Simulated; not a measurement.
# 1T-IrS2 monolayer in a perpendicular field, part 2 of 3

What dipole does a perpendicular field induce in the 1T-IrS2 monolayer? A positive field points along +c.

Plane-wave DFT, PBE-D3(BJ), built-in PAW (the session's first sound run).

So far. Step 2 (Relaxation): The lattice constant a goes from 3.352 to 3.530 Å.

## 3. Single point, field 0, start network

A sawtooth potential applies the field, turning back in the middle of the vacuum. With the dipole correction the typed value is the field outside the slab. The induced dipole is small, so the SCF threshold is tight.

The cell differs from the one that the last finished run ended in (c 36.228 → 20.419 Å).

input.yaml

```yaml
crystal:
  lattice:
    - [3.5303758464, 0.0, 0.0]
    - [-1.7651879232, 3.0573951679, 0.0]
    - [0.0, 0.0, 20.4186628993]
  atoms:
    - { symbol: S, position: [0.6666666667, 0.3333333333, 0.4407732301] }
    - { symbol: Ir, position: [0.0, 0.0, 0.5] }
    - { symbol: S, position: [0.3333333333, 0.6666666667, 0.5592267699] }
kpoints:
  mp_grid: { grid: [18, 18, 1] }
  band_path:
    path: [[0, 0, 0], [0.5, 0, 0], [0.33333333, 0.33333333, 0], [0, 0, 0]]
    npoints: 16
hamiltonian:
  xc: pbe
  dispersion: d3bj
scf:
  occupations: { method: fermi_dirac, width: 0.05 }
  convergence: { dr2_threshold: 1.0e-10 }
efield:
  axis: 3
  dipole_correction: true
  ramp_position: 0.97
  ramp_width: 0.06
  amplitude: 0
output:
  dos: { projected: true, e_range: [-6, 5] }
  bader: true
  write_potential: true
  write_density: true
  volumetric_format: npy
  elf: true
```

Run with:

```console
$ dft run input.yaml --threads 2 --pin off --max-ram 3072MiB --backend cpu --events-out ev --progress --plain --runs-dir out
```

Numbers of over 12 decimals in the logs are rounded to 6 here.

Output:

```text
[...]
Crystal: 3 atoms, lattice volume = 220.394 Å³
Basis set: ecut = 420 eV, 4311 PW (Γ)
Bands: 19, of which v1, the nominal top of the filled ones, is band 15 counted from 1 (14 counted from 0)
Symmetry: 6 space group operations
k-points: 37 of 324 (time reversal used)
[...]
SCF iter   1: F=—  HF=-13740.931752 eV  |F-HF|=—  |Δ(HF+E_count)|=         —  Δρ=2.89e-3  dr2=1.85e-2  ethr=1.77e-3  p=0.000 e·Å  D=4.16e-14 V/Å  ΔV_dip=-0.00 eV  dr2_dipole=2.30e-10  V_vac-E_F(+/−)=5.56/5.56 eV  ⟨swp⟩=8.9  Hψ=4528  notcnv=0
efield: sawtooth ramp at fractional position 0.9700 (set: `efield.ramp_position`, or a place that a band, a saddle search or an elastic batch's reference lends), width 0.0600; the density the first Hamiltonian is built on has a dipole p = 0.000 e·Å; the dipole correction subtracts the counter field D = 4.16e-14 V/Å, which shifts the + side's vacuum level by -0.00 eV against the − side's; the planar-averaged density in the ramp window peaks in size at 3.5e-6 e/Å³
[...]
SCF iter   2: F=—  HF=-13740.930603 eV  |F-HF|=—  |Δ(HF+E_count)|=   1.15e-3  Δρ=1.34e-3  dr2=2.29e-3  ethr=6.37e-5  p=0.000 e·Å  D=1.61e-5 V/Å  ΔV_dip=-0.00 eV  dr2_dipole=1.43e-9  V_vac-E_F(+/−)=5.78/5.78 eV  ⟨swp⟩=3.6  Hψ=1753  notcnv=0
[...]
SCF iter   9: F=-13740.930377 eV  HF=-13740.930377 eV  |F-HF|=1.64e-11  |Δ(HF+E_count)|=  5.07e-10  Δρ=1.37e-7  dr2=4.33e-11  ethr=1.00e-12  p=-0.000 e·Å  D=-4.66e-9 V/Å  ΔV_dip=0.00 eV  dr2_dipole=8.85e-17  V_vac-E_F(+/−)=5.81/5.81 eV  ⟨swp⟩=4.8  Hψ=2349  notcnv=0
SCF 1 converged in 9 iterations: F = -13740.930377 eV  dr2 = 4.33e-11
[...]
NSCF: frozen V_eff on 49 k-points
efield: sawtooth ramp at fractional position 0.9700 (kept from the solve that this one continues, or follows in the run), width 0.0600; the density the first Hamiltonian is built on has a dipole p = -0.000 e·Å; the dipole correction subtracts the counter field D = -4.66e-9 V/Å, which shifts the + side's vacuum level by +0.00 eV against the − side's; the planar-averaged density in the ramp window peaks in size at 1.4e-6 e/Å³
WARN: The output density's exchange-correlation potential varies sharply where the density is thin. Do not read a vacuum level from v_tot or v_xc, or from such a field of the output density. On a cell that repeats whose density bears no net charge and no dipole along the vacuum's axis use v_es (v_loc + v_h of the components); under efield.dipole_correction with no amplitude use v_es + v_field, which holds any externa [...]
SCF converged after 9 iterations
Free energy (F): -13740.930377 eV
[...]
Internal energy: -13740.901534 eV  (E = F + TS)
E sigma→0 (E₀):  -13740.915955 eV
Entropy (-TS):   -0.028844 eV (-9.615 meV/atom)
Fermi energy:    -1.763689 eV
Dipole field:    D = -0.000000 V/Å  (p = -0.000000 e·Å, saw-weighted, corrected)
Work function:   Φ+ = 5.8054 eV   Φ− = 5.8054 eV
Levels:          The Fermi level and band energies are counted from a zero that moves with the ramp; work functions are not
[...]
--- Band table (eV; the first three rows and the last of 37) ---
  k-point 0: bands = [... 11 lower, -2.8918, -2.3843, -2.3843, -2.1006, 1.9405, 1.9405, 3.2952, 3.5439]
  k-point 1: bands = [... 11 lower, -2.8173, -2.6755, -2.3113, -1.8493, 1.7007, 1.8746, 3.3757, 3.6247]
  k-point 2: bands = [... 11 lower, -3.0136, -2.6211, -2.1506, -1.6002, 1.1953, 1.7137, 3.5935, 3.8107]
  k-point 36: bands = [... 11 lower, -4.3767, -3.6485, -1.9678, -1.9678, 0.8603, 0.8603, 5.3164, 6.9872]
--- Bader charges: 3 sites ---
  site symbol  charge [e]  shift [e]
     0      S     -0.3019     0.0058
     1     Ir      0.6038     0.0116
     2      S     -0.3018     0.0058
  estimated error of the sums over rays = 3.8e-4 e
```

Wall time 22 s (2 threads of AMD EPYC 7B13 (Zen 3), shared host); peak memory 0.54 GiB; 43 s of CPU time.

This step gave:

* energy at zero smearing: -13740.9160 eV
* work function, upper face: 5.805 eV
* dipole along the normal: -2.04e-8 e·Å

Running mean over a fixed 2.7 Å (it still follows the layers) of the planar mean; the ramp of the sawtooth is left out. Table of electron's electrostatic potential energy less the Fermi level by z:

```
z (Å)  electron's electrostatic potential energy less the Fermi level (eV)
  3.0                                                                 5.81
  3.5                                                                 5.81
  4.0                                                                 5.81
  4.5                                                                 5.81
  5.0                                                                 5.80
  5.5                                                                 5.80
  6.0                                                                 5.78
  6.5                                                                 5.67
  7.0                                                                 5.14
  7.5                                                                 3.49
  8.0                                                                 1.16
  8.5                                                                -1.75
  9.0                                                                -5.19
  9.5                                                                -8.15
 10.0                                                                -9.52
 10.5                                                                -9.43
 11.0                                                                -7.73
 11.5                                                                -4.63
 12.0                                                                -1.24
 12.5                                                                 1.58
 13.0                                                                 3.82
 13.5                                                                 5.29
 14.0                                                                 5.70
 14.5                                                                 5.78
 15.0                                                                 5.80
 15.5                                                                 5.80
 16.0                                                                 5.81
 16.5                                                                 5.81
 17.0                                                                 5.81
 17.5                                                                 5.81
```

The density of states has structure finer than the step of the table below, so its rows give means over 0.2 eV, whole bins alone (the curve runs from -6 to 1.99 eV). Peaks (eV: height): -5.61: 22.5, -5.34: 8.48, -4.84: 5.25, -3.85: 5.17, -1.51: 5.90, -1.29: 6.41, 0.09: 5.34.

Table of density of states by energy, zero at the Fermi level; means over each step:

energy (eV), density of states (states/eV a cell) and a bar:
```
     -5.8        1.5 ########
     -5.6        5.3 ###########################
     -5.4        3.3 #################
     -5.2        5.8 ##############################
     -5.0        3.4 #################
     -4.8        3.1 ################
     -4.6        2.5 #############
     -4.4        1.2 ######
     -4.2        1.0 #####
     -4.0        2.8 ##############
     -3.8        3.7 ###################
     -3.6        3.0 ################
     -3.4        3.0 ###############
     -3.2        1.6 #########
     -3.0        2.2 ###########
     -2.8        1.5 ########
     -2.6        1.2 ######
     -2.4        1.2 ######
     -2.2        0.8 ####
     -2.0        1.7 #########
     -1.8        2.9 ###############
     -1.6        3.7 ###################
     -1.4        4.1 #####################
     -1.2        3.1 ################
     -1.0        2.8 ###############
     -0.8        3.6 ###################
     -0.6        3.4 #################
     -0.4        2.5 #############
     -0.2        3.9 ####################
      0.0        3.5 ##################
      0.2        2.8 ##############
      0.4        0.0 
      0.6        0.0
```

Projected DOS per atom over height of the atomic layer and energy from the Fermi level. Layers: S Ir S from below.

Ten even steps from '_' (0.00 states/eV) to '@' (3.05 states/eV), each cell a mean:
```
______
______
______
______
__..__
::++::
::==::
--==--
::++::
..@@..
::--::
..__..
......
..--..
..--..
--==--
::--::
......
------
--##--
--**--
......
```
Columns: height of the atomic layer (Å) from 9 to 11.4; rows upwards: energy from the Fermi level (eV) from -5.96 to 1.96.

Electronic bands along the path, in eV, zero at the Fermi level:

```
  point  band 12  band 13  band 14  band 15  band 16  band 17  band 18  band 19
      Γ    -1.13    -0.62    -0.62    -0.34     3.70     3.70     5.06     5.31
halfway    -1.68    -0.63    -0.25     0.20     2.22     3.18     5.97     6.33
      M    -1.79    -1.53    -1.34    -1.12     3.48     3.49     5.69     6.40
halfway    -2.20    -1.62    -0.79    -0.35     2.74     3.22     6.39     7.47
      K    -2.61    -1.88    -0.20    -0.20     2.62     2.62     7.08     8.75
halfway    -1.50    -0.94    -0.07     0.09     2.43     2.64     6.55     6.57
      Γ    -1.13    -0.62    -0.62    -0.34     3.70     3.70     5.06     5.31
```

ELF in the ca plane at fractional y = 0.000, with atoms of Ir within 0.2 Å of it. It is the smooth field of the valence electrons, not physical close to the nuclei.

Ten even steps from '0' (0.00) to '9' (0.69), each cell a mean:
```
00000000000000000002358889642100000000000000
00000000000000000013445786443210000000000000
00000000000000001356764444577542000000000000
00000000000000013689986325899974200000000000
00000000000000014799996325899985210000000000
00000000000000012578985334788763100000000000
00000000000000000134554554455321000000000000
00000000000000000012347998532100000000000000
00000000000000000002359769742100000000000000
```
Columns run along c (16.0 Å, from fractional 0.08 to 0.86 of the cell), rows up along a (3.5 Å). Atoms in or near the plane, at fractional coordinates: Ir at (0.50, 0.00).

Valence density in the ca plane at fractional y = 0.000, with atoms of Ir within 0.2 Å of it. It is the smooth field of the valence electrons, not physical close to the nuclei.

Ten steps, logarithmic in the rise over the least value, from '0' (0.0 e/Å³) to '9' (8.9 e/Å³), each cell a mean:
```
00000000000000000001248998631000000000000000
00000000000000000001235776432100000000000000
00000000000000000012333444332100000000000000
00000000000000000012333323333210000000000000
00000000000000000123333223333210000000000000
00000000000000000012333333332210000000000000
00000000000000000011234565432100000000000000
00000000000000000001247898531100000000000000
00000000000000000001258999631000000000000000
```
Columns run along c (16.0 Å, from fractional 0.08 to 0.86 of the cell), rows up along a (3.5 Å). Atoms in or near the plane, at fractional coordinates: Ir at (0.50, 0.00).

Electrostatic potential energy in the ca plane at fractional y = 0.000, with atoms of Ir within 0.2 Å of it. With pseudopotentials it is smooth inside the atoms' cores, unlike the true potential.

Ten even steps from '0' (-43 eV) to '9' (4 eV), each cell a mean:
```
99999999999999999999860000389999999999999999
99999999999999999999984102689999999999999999
99999999999999999999888777889999999999999999
99999999999999999998888888888999999999999999
99999999999999999998888998888999999999999999
99999999999999999999888888888999999999999999
99999999999999999999986435789999999999999999
99999999999999999999971000589999999999999999
99999999999999999999850000289999999999999999
```
Columns run along c (16.0 Å, from fractional 0.08 to 0.86 of the cell; values clipped at the 3rd and 97th percentile), rows up along a (3.5 Å). Atoms in or near the plane, at fractional coordinates: Ir at (0.50, 0.00).

The work function of the upper face is 5.81 eV.

## 4. Single point, field 0.1 V/Å

Edit input.yaml of step 3 so:

```diff
@@ -23,8 +23,6 @@
   dipole_correction: true
-  ramp_position: 0.97
-  ramp_width: 0.06
-  amplitude: 0
+  ramp_position: 0.9388
+  ramp_width: 0.1224
+  amplitude: 0.1
 output:
-  dos: { projected: true, e_range: [-6, 5] }
-  bader: true
   write_potential: true
@@ -32,2 +30 @@
   volumetric_format: npy
-  elf: true
```

Output:

```text
[...]
Crystal: 3 atoms, lattice volume = 220.394 Å³
Basis set: ecut = 420 eV, 4311 PW (Γ)
Bands: 19, of which v1, the nominal top of the filled ones, is band 15 counted from 1 (14 counted from 0)
Symmetry: 6 space group operations
k-points: 37 of 324 (time reversal used)
[...]
--- Band table (eV; the first three rows and the last of 37) ---
  k-point 0: bands = [... 11 lower, -2.8925, -2.3848, -2.3848, -2.1009, 1.9401, 1.9401, 3.1867, 3.6090]
  k-point 1: bands = [... 11 lower, -2.8180, -2.6758, -2.3118, -1.8497, 1.7003, 1.8741, 3.2584, 3.7010]
  k-point 2: bands = [... 11 lower, -3.0141, -2.6217, -2.1510, -1.6006, 1.1948, 1.7133, 3.4531, 3.9140]
  k-point 36: bands = [... 11 lower, -4.3771, -3.6489, -1.9714, -1.9652, 0.8553, 0.8644, 5.3153, 6.9643]
[key lines of the parts left out:]
SCF converged after 11 iterations
Free energy (F): -13740.931721 eV
Fermi energy:    -1.764139 eV
Dipole field:    D = 0.022060 V/Å  (p = 0.026868 e·Å, saw-weighted, corrected)
```

The job ended after 11 s (2 threads; peak memory 0.52 GiB; 22 s of CPU time).

The dipole is 0.0269 e·Å.

## 5. Atoms held, field -0.1 V/Å

Edit input.yaml of step 4 so:

```diff
@@ -25,3 +25,3 @@
   ramp_width: 0.1224
-  amplitude: 0.1
+  amplitude: -0.1
 output:
```

Output:

```text
[...]
Crystal: 3 atoms, lattice volume = 220.394 Å³
Basis set: ecut = 420 eV, 4311 PW (Γ)
Bands: 19, of which v1, the nominal top of the filled ones, is band 15 counted from 1 (14 counted from 0)
Symmetry: 6 space group operations
k-points: 37 of 324 (time reversal used)
[...]
--- Band table (eV; the first three rows and the last of 37) ---
  k-point 0: bands = [... 11 lower, -2.8925, -2.3848, -2.3848, -2.1009, 1.9401, 1.9401, 3.1867, 3.6090]
  k-point 1: bands = [... 11 lower, -2.8180, -2.6758, -2.3118, -1.8497, 1.7003, 1.8741, 3.2584, 3.7010]
  k-point 2: bands = [... 11 lower, -3.0141, -2.6217, -2.1510, -1.6006, 1.1948, 1.7133, 3.4531, 3.9140]
  k-point 36: bands = [... 11 lower, -4.3771, -3.6489, -1.9714, -1.9652, 0.8553, 0.8644, 5.3153, 6.9643]
[key lines of the parts left out:]
SCF converged after 11 iterations
Free energy (F): -13740.931721 eV
Fermi energy:    -1.764139 eV
Dipole field:    D = -0.022060 V/Å  (p = -0.026868 e·Å, saw-weighted, corrected)
```

Elapsed: 11 s, on 2 threads; peak memory 0.52 GiB.

The dipole is -0.0269 e·Å.

## 6. Atoms held, field 0.5 V/Å

Edit input.yaml of step 5 so:

```diff
@@ -23,5 +23,5 @@
   dipole_correction: true
-  ramp_position: 0.9388
-  ramp_width: 0.1224
-  amplitude: -0.1
+  ramp_position: 0.8588
+  ramp_width: 0.2824
+  amplitude: 0.5
 output:
```

Output:

```text
[...]
Crystal: 3 atoms, lattice volume = 220.394 Å³
Basis set: ecut = 420 eV, 4311 PW (Γ)
Bands: 19, of which v1, the nominal top of the filled ones, is band 15 counted from 1 (14 counted from 0)
Symmetry: 6 space group operations
k-points: 37 of 324 (time reversal used)
[...]
--- Band table (eV; the first three rows and the last of 37) ---
  k-point 0: bands = [... 11 lower, -2.9082, -2.3963, -2.3963, -2.1099, 1.9290, 1.9290, 2.1899, 3.3780]
  k-point 1: bands = [... 11 lower, -2.8357, -2.6843, -2.3233, -1.8598, 1.6883, 1.8630, 2.2449, 3.4483]
  k-point 2: bands = [... 11 lower, -3.0263, -2.6353, -2.1624, -1.6110, 1.1820, 1.7022, 2.4042, 3.6398]
  k-point 36: bands = [... 11 lower, -4.3882, -3.6595, -1.9949, -1.9638, 0.8258, 0.8708, 5.2884, 6.7542]
[key lines of the parts left out:]
SCF converged after 12 iterations
Free energy (F): -13740.963988 eV
Fermi energy:    -1.775291 eV
Dipole field:    D = 0.110471 V/Å  (p = 0.134551 e·Å, saw-weighted, corrected)
```

Wall time 12 s (2 threads); peak memory 0.51 GiB.

The dipole is 0.135 e·Å.

## 7. Single point, field -0.3 V/Å

Edit input.yaml of step 6 so:

```diff
@@ -23,6 +23,8 @@
   dipole_correction: true
-  ramp_position: 0.8588
-  ramp_width: 0.2824
-  amplitude: 0.5
+  ramp_position: 0.9353
+  ramp_width: 0.1295
+  amplitude: -0.3
 output:
+  dos: { projected: true, e_range: [-6, 5] }
+  bader: true
   write_potential: true
@@ -30 +32,2 @@
   volumetric_format: npy
+  elf: true
```

Output:

```text
[...]
Crystal: 3 atoms, lattice volume = 220.394 Å³
Basis set: ecut = 420 eV, 4311 PW (Γ)
Bands: 19, of which v1, the nominal top of the filled ones, is band 15 counted from 1 (14 counted from 0)
Symmetry: 6 space group operations
k-points: 37 of 324 (time reversal used)
[...]
k-point 2: bands = [... 11 lower, -3.0179, -2.6260, -2.1545, -1.6038, 1.1909, 1.7099, 2.8904, 3.7757]
  k-point 36: bands = [... 11 lower, -4.3806, -3.6521, -1.9810, -1.9623, 0.8428, 0.8698, 5.3068, 6.8858]
--- Bader charges: 3 sites ---
  site symbol  charge [e]  shift [e]
     0      S     -0.2850     0.0058
     1     Ir      0.6037     0.0116
     2      S     -0.3187     0.0058
  estimated error of the sums over rays = 3.7e-4 e
[key lines of the parts left out:]
SCF converged after 11 iterations
Free energy (F): -13740.942471 eV
Fermi energy:    -1.767575 eV
Dipole field:    D = -0.066213 V/Å  (p = -0.080646 e·Å, saw-weighted, corrected)
```

The job ended after 24 s (2 threads; peak memory 0.52 GiB).

The dipole is -0.0806 e·Å.

(Part 2 of 3 ends here.)

[Logs are printed without paths, hosts, clocks, repeated set-up lines and the standing remarks that a program may print on its own settings, such as how far it seeks lower states.]

[Hosts, paths, dates, database ids (printed as entryN), source tags and the programs' standing remarks are cut or masked in the printed files.]

[Maps of the electrostatic potential energy from the program leave out the sawtooth potential of an applied field or a dipole correction, so their vacuum need not be flat; planar profiles and work functions include it.]

[The density of states shown here was stored with 400 of the rows of the run's finer table, so its peaks can read low, often by over a quarter, or be missed, and its means over a window can be off by a tenth or more.]
